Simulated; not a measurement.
# Pd(111) + 2 layers Tc(0001) / 5.0 Å vacuum / Pd(111): current against voltage

How does Pd(111) + 2 layers Tc(0001) / 5.0 Å vacuum / Pd(111) conduct as the bias rises, and where does the voltage fall?

Program: an electronic-structure code. Level of theory: plane-wave DFT, PBE, PAW files; density and current solved under bias between two reservoirs (Landauer), atoms on ideal sites; PAW set dft+soft_1. Results are calculated unless marked as measured.

### 1. The starting structure

The cell holds 24 atoms: 22 Pd and 2 Tc. Cell: a = 2.751 Å, b = 2.751 Å, c = 68.312 Å, α = 90.0°, β = 90.0°, γ = 120.0°. It derives from Pd and Tc. Regions: left lead, 13 atoms (11 Pd and 2 Tc); right lead, 11 atoms (11 Pd). Vacuum lies along c.

### 2. The bias sweep

The density is solved on a 8×8 mesh with one point along the slab's normal, since vacuum closes the cell; the transmission takes a finer 18×18 mesh, because tunnelling weighs small parts of the zone. The current is taken at 300 K, and the energy step of 0.036 eV resolves that Fermi function; the density is filled with the wider smearing of 0.1 eV, which the coarser mesh needs. The outer part of each lead acts as a reservoir. Both signs of the bias are run because the two electrodes differ.

Contents of input.yaml:

```yaml
crystal:
  lattice:
    - [2.7505039575, 0.0, 0.0]
    - [-1.3752519787, 2.3820063004, 0.0]
    - [0.0, 0.0, 68.3117847641]
  atoms:
    - { symbol: Pd, position: [0.0, 0.0, 0.1024713382] }
    - { symbol: Pd, position: [0.3333333333, 0.6666666667, 0.1353467357] }
    - { symbol: Pd, position: [0.6666666667, 0.3333333333, 0.1682221332] }
    - { symbol: Pd, position: [0.0, 0.0, 0.2010975307] }
    - { symbol: Pd, position: [0.3333333333, 0.6666666667, 0.2339729281] }
    - { symbol: Pd, position: [0.6666666667, 0.3333333333, 0.2668483256] }
    - { symbol: Pd, position: [0.0, 0.0, 0.2997237231] }
    - { symbol: Pd, position: [0.3333333333, 0.6666666667, 0.3325991206] }
    - { symbol: Pd, position: [0.6666666667, 0.3333333333, 0.3654745181] }
    - { symbol: Pd, position: [0.0, 0.0, 0.3983499156] }
    - { symbol: Pd, position: [0.3333333333, 0.6666666667, 0.4312253131] }
    - { symbol: Tc, position: [0.6666666667, 0.3333333333, 0.4636356325] }
    - { symbol: Tc, position: [0.3333333333, 0.6666666667, 0.4955808739] }
    - { symbol: Pd, position: [0.6666666667, 0.3333333333, 0.5687746869] }
    - { symbol: Pd, position: [0.0, 0.0, 0.6016500844] }
    - { symbol: Pd, position: [0.3333333333, 0.6666666667, 0.6345254819] }
    - { symbol: Pd, position: [0.6666666667, 0.3333333333, 0.6674008794] }
    - { symbol: Pd, position: [0.0, 0.0, 0.7002762769] }
    - { symbol: Pd, position: [0.3333333333, 0.6666666667, 0.7331516744] }
    - { symbol: Pd, position: [0.6666666667, 0.3333333333, 0.7660270719] }
    - { symbol: Pd, position: [0.0, 0.0, 0.7989024693] }
    - { symbol: Pd, position: [0.3333333333, 0.6666666667, 0.8317778668] }
    - { symbol: Pd, position: [0.6666666667, 0.3333333333, 0.8646532643] }
    - { symbol: Pd, position: [0.0, 0.0, 0.8975286618] }
kpoints:
  mp_grid: { grid: [8, 8, 1] }
hamiltonian:
  xc: pbe
  pseudopotentials: { kind: paw, paw: { Pd: "soft_1/Pd.paw" } }
scf:
  occupations: { method: fermi_dirac, width: 0.1 }
  max_iter: 80
output:
  current_voltage:
    leads: [[4, 5], [17, 18]]
    bias: [0.5, -0.5, 1.0, -1.0]
    kmesh: [18, 18]
    de: 0.036
    electrode_ends: [12, 13]
  write_potential: true
  write_density: true
  volumetric_format: npy
  elf: true
```

Launch:

```console
> dft run input.yaml --threads 4 --pin off --max-ram 15360MiB --backend cpu --events-out ev --progress --plain --runs-dir out
```

Numbers of over 12 decimals in the logs are rounded to 6 here.

What it wrote:

```text
Engine: dft, x86_64-unknown-linux-gnu
Pseudopotentials: kind: paw
Pseudopotential: Pd, paw, valence charge 18, recommended cutoff 420 eV (normal), soft_1/Pd.paw
Pseudopotential: Tc, paw, valence charge 15, recommended cutoff 500 eV (normal), Tc.paw
Functional definition: PBE
  parameter kappa = 0.804
  parameter beta = 0.066725
  exchange = pbe_x(kappa = kappa, mu = beta*pi^2/3)
  correlation = pbe_c(beta = beta)
Crystal: 24 atoms, lattice volume = 447.560 Å³
Basis set: ecut = 500 eV, 11013 PW (Γ)
Bands: 256, of which v1, the nominal top of the filled ones, is band 213 counted from 1 (212 counted from 0)
Symmetry: 6 space group operations
Space group: P3m1 (ITA 156), of the structure as read, at distance tolerance 7.6e-5 Å
k-points: 10 of 64 (time reversal used)
Non-local potential: Pd, projectors of the file, l = 0: 2, l = 1: 2, l = 2: 2, l = 3: 1
Non-local potential: Tc, projectors of the file, l = 0: 3, l = 1: 3, l = 2: 2, l = 3: 2
PAW form: soft (Blöchl's): semilocal exchange-correlation on the pseudo side does not see the compensation charge
PAW one-centre angular grid: Pd, 590 points (default); XC on 64 Gauss nodes
PAW one-centre angular grid: Tc, 590 points (default); XC on 64 Gauss nodes
Initial wavefunctions: pseudopotential atomic-orbital guess
Functional: x = pbe(κ = 0.804, μ = 0.219515), c = pbe(β = 0.066725)
SCF iter   1: F=—  HF=-164255.085204 eV  |F-HF|=—  |Δ(HF+E_count)|=         —  Δρ=2.10e-1  dr2=7.27e3  ethr=3.10e-3  ⟨swp⟩=6.1  Hψ=9361  notcnv=0  defer=77
preconditioner: auto → LDOS  [metal: Δε(μ)=0.006 eV  Ē_g=7.170 eV  σ=0.100 eV  W_gap=0.01  n_scr=136 (ndim 8)  ℏωp=26.8 eV  f_vac=0.196  D(μ)=44.38/eV (n_scr^D=530)  β→1.0]
SCF iter   2: F=—  HF=-164441.630168 eV  |F-HF|=—  |Δ(HF+E_count)|=    1.87e2  Δρ=2.78e-1  dr2=1.50e4  ethr=3.10e-3  ⟨swp⟩=4.2  Hψ=6839  notcnv=0  defer=168
SCF iter   3: F=—  HF=-164212.148164 eV  |F-HF|=—  |Δ(HF+E_count)|=    2.29e2  Δρ=1.38e-1  dr2=3.99e3  ethr=3.10e-3  ⟨swp⟩=3.2  Hψ=5811  notcnv=0  defer=288
SCF iter   4: F=—  HF=-164198.398305 eV  |F-HF|=—  |Δ(HF+E_count)|=    1.37e1  Δρ=2.28e-2  dr2=3.56e1  ethr=3.10e-3  ⟨swp⟩=2.9  Hψ=4396  notcnv=0  defer=224
SCF iter   5: F=—  HF=-164201.932296 eV  |F-HF|=—  |Δ(HF+E_count)|=    3.53e0  Δρ=6.57e-2  dr2=1.80e3  ethr=3.10e-3  ⟨swp⟩=3.3  Hψ=4662  notcnv=0  defer=195  recentre
SCF iter   6: F=—  HF=-164197.940781 eV  |F-HF|=—  |Δ(HF+E_count)|=    3.99e0  Δρ=1.19e-2  dr2=1.90e1  ethr=3.10e-3  ⟨swp⟩=2.5  Hψ=4165  notcnv=0  defer=209
SCF iter   7: F=—  HF=-164197.847849 eV  |F-HF|=—  |Δ(HF+E_count)|=   9.29e-2  Δρ=5.84e-3  dr2=8.93e0  ethr=3.10e-3  ⟨swp⟩=1.4  Hψ=2585  notcnv=0  defer=199
SCF iter   8: F=—  HF=-164197.868356 eV  |F-HF|=—  |Δ(HF+E_count)|=   2.05e-2  Δρ=6.21e-3  dr2=1.43e1  ethr=2.10e-3  ⟨swp⟩=1.6  Hψ=2547  notcnv=0  defer=192
SCF iter   9: F=—  HF=-164197.874422 eV  |F-HF|=—  |Δ(HF+E_count)|=   6.07e-3  Δρ=6.05e-3  dr2=1.51e1  ethr=2.10e-3  ⟨swp⟩=1.5  Hψ=2513  notcnv=0  defer=189
SCF iter  10: F=—  HF=-164197.834620 eV  |F-HF|=—  |Δ(HF+E_count)|=   3.98e-2  Δρ=1.38e-3  dr2=3.82e-1  ethr=2.10e-3  ⟨swp⟩=1.5  Hψ=2482  notcnv=0  defer=189
SCF iter  11: F=—  HF=-164197.809566 eV  |F-HF|=—  |Δ(HF+E_count)|=   2.51e-2  Δρ=6.05e-4  dr2=4.79e-2  ethr=8.98e-5  ⟨swp⟩=2.2  Hψ=3851  notcnv=0  defer=185
SCF iter  12: F=—  HF=-164197.809481 eV  |F-HF|=—  |Δ(HF+E_count)|=   8.56e-5  Δρ=2.00e-4  dr2=5.13e-3  ethr=1.12e-5  ⟨swp⟩=1.7  Hψ=2832  notcnv=0  defer=185
SCF iter  13: F=—  HF=-164197.809483 eV  |F-HF|=—  |Δ(HF+E_count)|=   2.04e-6  Δρ=8.96e-5  dr2=1.28e-4  ethr=1.20e-6  ⟨swp⟩=1.5  Hψ=2516  notcnv=0  defer=185
SCF iter  14: F=—  HF=-164197.809498 eV  |F-HF|=—  |Δ(HF+E_count)|=   1.50e-5  Δρ=3.83e-5  dr2=2.10e-5  ethr=3.02e-8  ⟨swp⟩=2.0  Hψ=3803  notcnv=0  defer=185
SCF iter  15: F=—  HF=-164197.809267 eV  |F-HF|=—  |Δ(HF+E_count)|=   2.30e-4  Δρ=2.16e-5  dr2=5.36e-6  ethr=4.93e-9  ⟨swp⟩=2.0  Hψ=3375  notcnv=0  defer=186
SCF iter  16: F=—  HF=-164197.809267 eV  |F-HF|=—  |Δ(HF+E_count)|=   4.37e-7  Δρ=8.73e-6  dr2=1.08e-6  ethr=1.26e-9  ⟨swp⟩=2.0  Hψ=3444  notcnv=0  defer=186
SCF iter  17: F=—  HF=-164197.809267 eV  |F-HF|=—  |Δ(HF+E_count)|=   4.81e-8  Δρ=4.63e-6  dr2=2.69e-7  ethr=2.53e-10  ⟨swp⟩=2.1  Hψ=3496  notcnv=0  defer=186
SCF iter  18: F=-164197.809267 eV  HF=-164197.809267 eV  |F-HF|=7.64e-8  |Δ(HF+E_count)|=   1.81e-8  Δρ=1.74e-6  dr2=8.11e-8  ethr=2.35e-11  ⟨swp⟩=13.3  Hψ=9536  notcnv=0
SCF 1 converged in 18 iterations: F = -164197.809267 eV  dr2 = 8.11e-8
  greatest PAW one-centre occupation: 0.999 electrons in one spin orbital (limit 2), on the Pd atom at site 9 (counted from 0), in its partial waves of l = 0
bias +0 V, iteration  1: dr2 1.96e-1 eV, mean Fermi level 14.6532 eV
bias +0 V, iteration  2: dr2 4.49e-3 eV, mean Fermi level 14.6500 eV
bias +0 V, iteration  3: dr2 2.69e-3 eV, mean Fermi level 14.6550 eV
bias +0 V, iteration  4: dr2 3.05e-4 eV, mean Fermi level 14.6532 eV
bias +0 V, iteration  5: dr2 3.87e-5 eV, mean Fermi level 14.6536 eV
bias +0 V, iteration  6: dr2 7.18e-6 eV, mean Fermi level 14.6538 eV
bias +0 V, iteration  7: dr2 1.37e-6 eV, mean Fermi level 14.6537 eV
bias +0 V, iteration  8: dr2 1.84e-7 eV, mean Fermi level 14.6537 eV
bias +0 V, iteration  9: dr2 2.43e-8 eV, mean Fermi level 14.6537 eV
bias +0.5 V, iteration  1: dr2 2.66e3 eV, mean Fermi level 14.6922 eV
bias +0.5 V, iteration  2: dr2 5.58e2 eV, mean Fermi level 14.6378 eV
bias +0.5 V, iteration  3: dr2 9.96e0 eV, mean Fermi level 14.6465 eV
bias +0.5 V, iteration  4: dr2 1.24e0 eV, mean Fermi level 14.6406 eV
bias +0.5 V, iteration  5: dr2 1.62e-2 eV, mean Fermi level 14.6392 eV
bias +0.5 V, iteration  6: dr2 7.30e-3 eV, mean Fermi level 14.6393 eV
bias +0.5 V, iteration  7: dr2 2.74e-3 eV, mean Fermi level 14.6394 eV
bias +0.5 V, iteration  8: dr2 3.02e-3 eV, mean Fermi level 14.6399 eV
bias +0.5 V, iteration  9: dr2 1.44e-4 eV, mean Fermi level 14.6396 eV
bias +0.5 V, iteration 10: dr2 1.22e-5 eV, mean Fermi level 14.6396 eV
bias +0.5 V, iteration 11: dr2 1.15e-5 eV, mean Fermi level 14.6396 eV
bias +0.5 V, iteration 12: dr2 1.02e-6 eV, mean Fermi level 14.6396 eV
bias +0.5 V, iteration 13: dr2 1.65e-7 eV, mean Fermi level 14.6396 eV
bias +0.5 V, iteration 14: dr2 5.21e-8 eV, mean Fermi level 14.6396 eV
bias -0.5 V, iteration  1: dr2 2.13e-2 eV, mean Fermi level 14.6679 eV
[...]
bias -1 V, iteration 14: dr2 4.03e-6 eV, mean Fermi level 14.6855 eV
bias -1 V, iteration 15: dr2 2.11e-6 eV, mean Fermi level 14.6854 eV
bias -1 V, iteration 16: dr2 8.62e-7 eV, mean Fermi level 14.6854 eV
bias -1 V, iteration 17: dr2 9.87e-7 eV, mean Fermi level 14.6854 eV
bias -1 V, iteration 18: dr2 3.43e-7 eV, mean Fermi level 14.6854 eV
bias -1 V, iteration 19: dr2 1.27e-7 eV, mean Fermi level 14.6854 eV
bias -1 V, iteration 20: dr2 1.15e-7 eV, mean Fermi level 14.6854 eV
bias -1 V, iteration 21: dr2 2.87e-8 eV, mean Fermi level 14.6854 eV
transmission: 148 of 1480 steps passed
transmission: 296 of 1480 steps passed
[...]
transmission: 1480 of 1480 steps passed
WARN: The output density's exchange-correlation potential varies sharply where the density is thin. Do not read a vacuum level from v_tot or v_xc, or from such a field of the output density. On a cell that repeats whose density bears no net charge and no dipole along the vacuum's axis use v_es (v_loc + v_h of the components); under efield.dipole_correction with no amplitude use v_es + v_field, which holds any externa [...]
SCF converged after 18 iterations
Free energy (F): -164197.809267 eV
Harris-Foulkes:  -164197.809267 eV  (|F-HF|=7.64e-8)
Internal energy: -164196.378935 eV  (E = F + TS)
E sigma→0 (E₀):  -164197.094101 eV
Entropy (-TS):   -1.430332 eV (-59.597 meV/atom)
Fermi energy:    14.649850 eV
--- Per-component energies (eV) ---
  E_band       = -5379.380190
  E_kinetic    = 11122.725350
  E_local      = -718316.707508  (includes V_loc(G=0)·N_el)
  E_nonlocal   = 8723.898652
  E_hartree    = 353580.091137
  E_xc         = -3526.324185
  E_vxc        = -4443.657359  (∫ρ·V_xc dr)
  E_paw        = -90394.694840  (= ΣΔE_a)
  E_vpaw       = -9625.823422  (= ΣTr[D̂ρ^β])
  E_aug_tail   = 0.003528  (compensation charges beyond the density's cutoff)
  E_ewald      = 274614.628930
  E_smearing   = -1.430332  (= −TS)
  E_closure    = -0.000000  (closes the sum)
  Σ components = -164197.809267   (vs F -164197.809267, Δ=0.00e0)
--- Band table (eV; the first three rows and the last of 10) ---
  k-point 0: bands = [... 209 lower, 13.6792, 13.7900, 13.7900, 13.9044, 13.9044, 13.9853, 14.0350, 14.0350, ... 39 higher]
  k-point 1: bands = [... 209 lower, 13.6875, 13.7138, 13.7186, 13.8045, 13.8209, 13.9212, 13.9263, 13.9826, ... 39 higher]
  k-point 2: bands = [... 209 lower, 13.8549, 13.8999, 13.9785, 14.0724, 14.1074, 14.1874, 14.2109, 14.2278, ... 39 higher]
  k-point 9: bands = [... 209 lower, 14.5889, 14.5905, 14.6026, 14.7225, 15.6094, 16.2975, 16.6315, 19.4674, ... 39 higher]
--- Current–voltage curve ---
  leads      : [4, 5] from 7.00 to 29.46 and [17, 18] from 38.85 to 61.31 Å, reservoirs outside 21.29 and 47.02
  electrodes : end at 33.85 and 38.85 Å
  density    : 291 bands, filled at a thermal energy of 1.000e-1 eV; current at 300 K
  bias (V)   current (A)   every other point   every other energy   edges, levels   drop (V)   electrons moved   misfit (meV)   iterations
        +0      0.0000e0            0.0000e0             0.0000e0        0.0000e0     +0.000            0.00e0           27.1   9
      +0.5     4.3409e-6           4.7684e-6            4.3526e-6       3.1861e-9     +0.485           6.26e-3           27.5   14
      -0.5    -3.8884e-6          -3.6024e-6           -3.8826e-6       2.4715e-9     -0.485          -6.86e-3           27.4   10
        +1     7.6316e-6           7.6608e-6            7.6206e-6       7.9990e-9     +0.973           1.32e-2           27.3   19
        -1    -7.5011e-6          -7.3773e-6           -7.4935e-6       2.1472e-9     -0.966          -1.38e-2           28.1   21
  At 0 V the conductance is 7.5402e-6 S, 1.1509e14 S/m².
```

It took 23 min on 4 threads of Intel Xeon Platinum 8259CL at 2.50GHz (Skylake/Cascade Lake), shared host; peak memory 4.3 GiB.

Reading the cycles: dr2 is the Hartree energy of the density residual (eV), the measure of convergence; HF is the Harris–Foulkes estimate of the energy, which meets the free energy F at convergence.

This step gave:

```
free energy                               : -164197.8093 eV
energy at zero smearing                   : -164197.0941 eV
Fermi energy                              : 14.65 eV
conductance at 0 V                        : 1.15e14 S/m²
conductance at 0 V per cell               : 0.09732 G₀
current at 0.5 V                          : 4.34e-6 A
voltage drop at 0.5 V                     : 0.4848 V
current at -0.5 V                         : -3.89e-6 A
voltage drop at -0.5 V                    : -0.4845 V
current at 1 V                            : 7.63e-6 A
voltage drop at 1 V                       : 0.9727 V
current at -1 V                           : -7.50e-6 A
voltage drop at -1 V                      : -0.9662 V
cell area                                 : 6.552 Å²
I/V at the lowest positive bias, per cell : 0.1121 G₀
```

Cell area 6.552 Å². Current through one cell, I against bias:

```tsv
bias (V)	current through one cell, I (μA)
-1.000	-7.50
-0.500	-3.89
0.000	0
0.500	4.34
1.000	7.63
```

Curves for up to five of the biases; the window between the two Fermi levels is ±V/2. Table of transmission per spin, zone mean by energy, zero at the mean Fermi level; read off at these points:

```tsv
energy (eV)	0 V	0.5 V	-0.5 V	1 V	-1 V
-0.792	-	-	-	0.0742	0.122
-0.720	-	-	-	0.0600	0.127
-0.648	-	-	-	0.0713	0.113
-0.540	-	0.0739	0.148	0.0662	0.146
-0.468	-	0.0870	0.130	0.0577	0.103
-0.396	-	0.0816	0.116	0.0571	0.0979
-0.324	-	0.0777	0.109	0.0637	0.106
-0.252	0.135	0.111	0.114	0.0716	0.109
-0.144	0.151	0.117	0.102	0.0824	0.102
-0.072	0.103	0.117	0.116	0.0915	0.103
0.000	0.0964	0.111	0.0952	0.131	0.0937
0.072	0.0920	0.115	0.0928	0.124	0.0800
0.144	0.0903	0.109	0.0950	0.127	0.0874
0.252	0.0885	0.0948	0.0843	0.122	0.0931
0.324	-	0.0923	0.0700	0.129	0.0845
0.396	-	0.0932	0.0737	0.120	0.102
0.468	-	0.0931	0.0753	0.0972	0.0978
0.540	-	0.0959	0.0764	0.0945	0.0880
0.648	-	-	-	0.0963	0.0777
0.720	-	-	-	0.0945	0.0739
0.792	-	-	-	0.0974	0.0752
```

Open channels of the leads at 0 V, zone mean against energy, zero at the Fermi level:

```tsv
energy (eV)	channels left	channels right
-0.288	1.98	1.98
-0.252	2.07	2.13
-0.216	2.02	2.02
-0.180	2	1.94
-0.144	1.87	1.83
-0.108	1.83	1.81
-0.072	1.62	1.59
-0.036	1.48	1.43
0.000	1.34	1.30
0.036	1.02	1.02
0.072	1.00	1.04
0.108	0.910	0.910
0.144	0.910	0.910
0.180	0.929	0.781
0.216	0.651	0.651
0.252	0.651	0.568
0.288	0.485	0.485
```

Hartree potential energy less that at 0 V, planar mean against z:

```tsv
z (Å)	0.5 V (eV)	-0.5 V (eV)	1 V (eV)	-1 V (eV)
0.0	-0.0175	0.0148	-0.0314	0.0322
2.5	0.0972	-0.0992	0.196	-0.195
5.0	0.208	-0.207	0.416	-0.413
7.5	0.235	-0.234	0.469	-0.467
10.0	0.235	-0.233	0.468	-0.466
12.5	0.232	-0.230	0.463	-0.460
15.0	0.228	-0.228	0.457	-0.455
17.5	0.227	-0.227	0.455	-0.454
20.0	0.229	-0.228	0.457	-0.456
22.5	0.233	-0.231	0.464	-0.461
25.0	0.235	-0.232	0.467	-0.463
27.5	0.230	-0.229	0.458	-0.457
30.0	0.226	-0.226	0.453	-0.447
32.5	0.213	-0.209	0.432	-0.425
35.0	0.181	-0.195	0.380	-0.399
37.5	-0.200	0.195	-0.399	0.394
40.0	-0.250	0.248	-0.501	0.492
42.5	-0.252	0.254	-0.508	0.507
45.0	-0.256	0.255	-0.515	0.508
47.5	-0.259	0.259	-0.521	0.517
50.0	-0.262	0.263	-0.527	0.526
52.5	-0.263	0.264	-0.527	0.528
55.0	-0.262	0.263	-0.526	0.528
57.5	-0.263	0.265	-0.528	0.530
60.0	-0.264	0.265	-0.530	0.531
62.5	-0.261	0.263	-0.522	0.526
65.0	-0.169	0.166	-0.332	0.334
67.5	-0.0547	0.0519	-0.105	0.106
```

Electrostatic potential energy in the ca plane at fractional y = 0.333, with atoms of Pd and Tc within 0.2 Å of it. With pseudopotentials it is smooth inside the atoms' cores, unlike the true potential.

Ten even steps from '0' (-61 eV) to '9' (20 eV), each cell a mean:
```
88999754589988999998999742378988899999999997
99998521369999999999998500048999999999999984
99998410269999999999998400038999999999999974
99998521379999999999998600058999999999999985
88899865689988899988899864589988899999999997
76899988999876799876789988899876789999999999
66799999999876789876789998999865689999999999
77899988899877799977789987899876789999999999
```
Columns run along c (16.0 Å, from fractional 0.33 to 0.56 of the cell; values clipped at the 3rd and 97th percentile), rows up along a (2.8 Å). Atoms in or near the plane, at fractional coordinates: Pd at (0.37, 0.67), Tc at (0.46, 0.67).

Valence density in the ca plane at fractional y = 0.333, with atoms of Pd and Tc within 0.2 Å of it. It is the smooth field of the valence electrons, not physical close to the nuclei.

Ten steps, logarithmic in the rise over the least value, from '0' (0 e/Å³) to '9' (15 e/Å³), each cell a mean:
```
23222467632223221223222367642223221000000025
22223689852122111112222578753222211000000137
11123799852111111111223588863222211000000147
22223689852122211122222578753222211000000136
33222356532233321233322356532233321000000024
45421233222245422245432233322345421000000012
55421122212355432345432222222345421000000011
44322233322245422244422233322244421000000012
```
Columns run along c (16.0 Å, from fractional 0.33 to 0.56 of the cell), rows up along a (2.8 Å). Atoms in or near the plane, at fractional coordinates: Pd at (0.37, 0.67), Tc at (0.46, 0.67).

ELF in the ca plane at fractional y = 0.333, with atoms of Pd and Tc within 0.2 Å of it. It is the smooth field of the valence electrons, not physical close to the nuclei.

Values, 5 rows by 16 columns, each cell a mean:
```
0.21 0.23 0.40 0.30 0.21 0.20 0.19 0.23 0.37 0.62 0.31 0.28 0.31 0.10 0.06 0.29
0.20 0.26 0.30 0.32 0.21 0.18 0.18 0.24 0.48 0.55 0.34 0.37 0.44 0.13 0.06 0.32
0.22 0.23 0.39 0.29 0.21 0.19 0.20 0.24 0.36 0.60 0.31 0.29 0.30 0.10 0.06 0.28
0.35 0.20 0.24 0.20 0.31 0.27 0.26 0.32 0.25 0.30 0.29 0.41 0.20 0.07 0.05 0.18
0.35 0.20 0.24 0.20 0.31 0.27 0.26 0.32 0.25 0.29 0.29 0.40 0.19 0.07 0.05 0.18
```
Columns run along c (16.0 Å, from fractional 0.33 to 0.56 of the cell), rows up along a (2.8 Å). Atoms in or near the plane, at fractional coordinates: Pd at (0.37, 0.67), Tc at (0.46, 0.67).

The biased cycles converged, and the potential of a lead differs from one period to the next by at most 28 meV, within some hundredths of an eV as wanted.

By hand: at 1 V the transmission averages 0.0992 per spin between −V/2 and V/2, so I ≈ G0 T V = 7.748×10⁻⁵ S × 0.0992 × 1 V = 7.7e-6 A, against 7.6e-6 A from the program's sum.

### 3. Differences of the sweep

This step: plane-wave DFT, PBE, PAW files; density and current solved under bias between two reservoirs (Landauer), differences of the sweep; PAW set dft+soft_1.

dI/dV by differences against bias:

```tsv
bias (V)	dI/dV by differences (G0 a cell)
-0.750	0.0933
-0.250	0.100
0.250	0.112
0.750	0.0849
```

Rectification, by row:

```tsv
|V| (V)	I(+V) / |I(-V)|
0.5	1.116
1	1.017
```

### 4. What came out

* conductance at 0 V: 1.2e14 S/m²
* current density at -1 V: -1.14e14 A/m²
* current density at -0.5 V: -5.93e13 A/m²
* current density at 0.5 V: 6.63e13 A/m²
* current density at 1 V: 1.16e14 A/m²
* voltage drop at 1 V: 0.973 V

What this shows: The junction passes 1.2e14 A/m² at 1 V and has a conductance of 1.2e14 S/m² at 0 V. With 0.097 G0 per surface cell the junction lies between tunnelling and contact. 97.3 % of the bias falls between the cuts in the two leads at 1 V, the rest at the reservoirs. From 0.5 to 1 V in size, I/V changes by a factor of 0.88 on the positive branch (near linear) and 0.96 on the negative one (near linear). At ±1 V the two directions differ by 1.7 % (3.8 % on the half mesh), too little to show a rectification. On every other k-point the current differs by up to 9.8 % (at 0.5 V), a sign, though no proof, that the mesh serves. Tc(0001) is stretched by 0.38 % in plane to fit Pd(111), at its own atomic volume.

[Logs are printed without paths, hosts, clocks, repeated set-up lines and the standing remarks that a program may print on its own settings, such as how far it seeks lower states.]

[Hosts, paths, dates, database ids (printed as entryN), source tags and the programs' standing remarks are cut or masked in the printed files.]
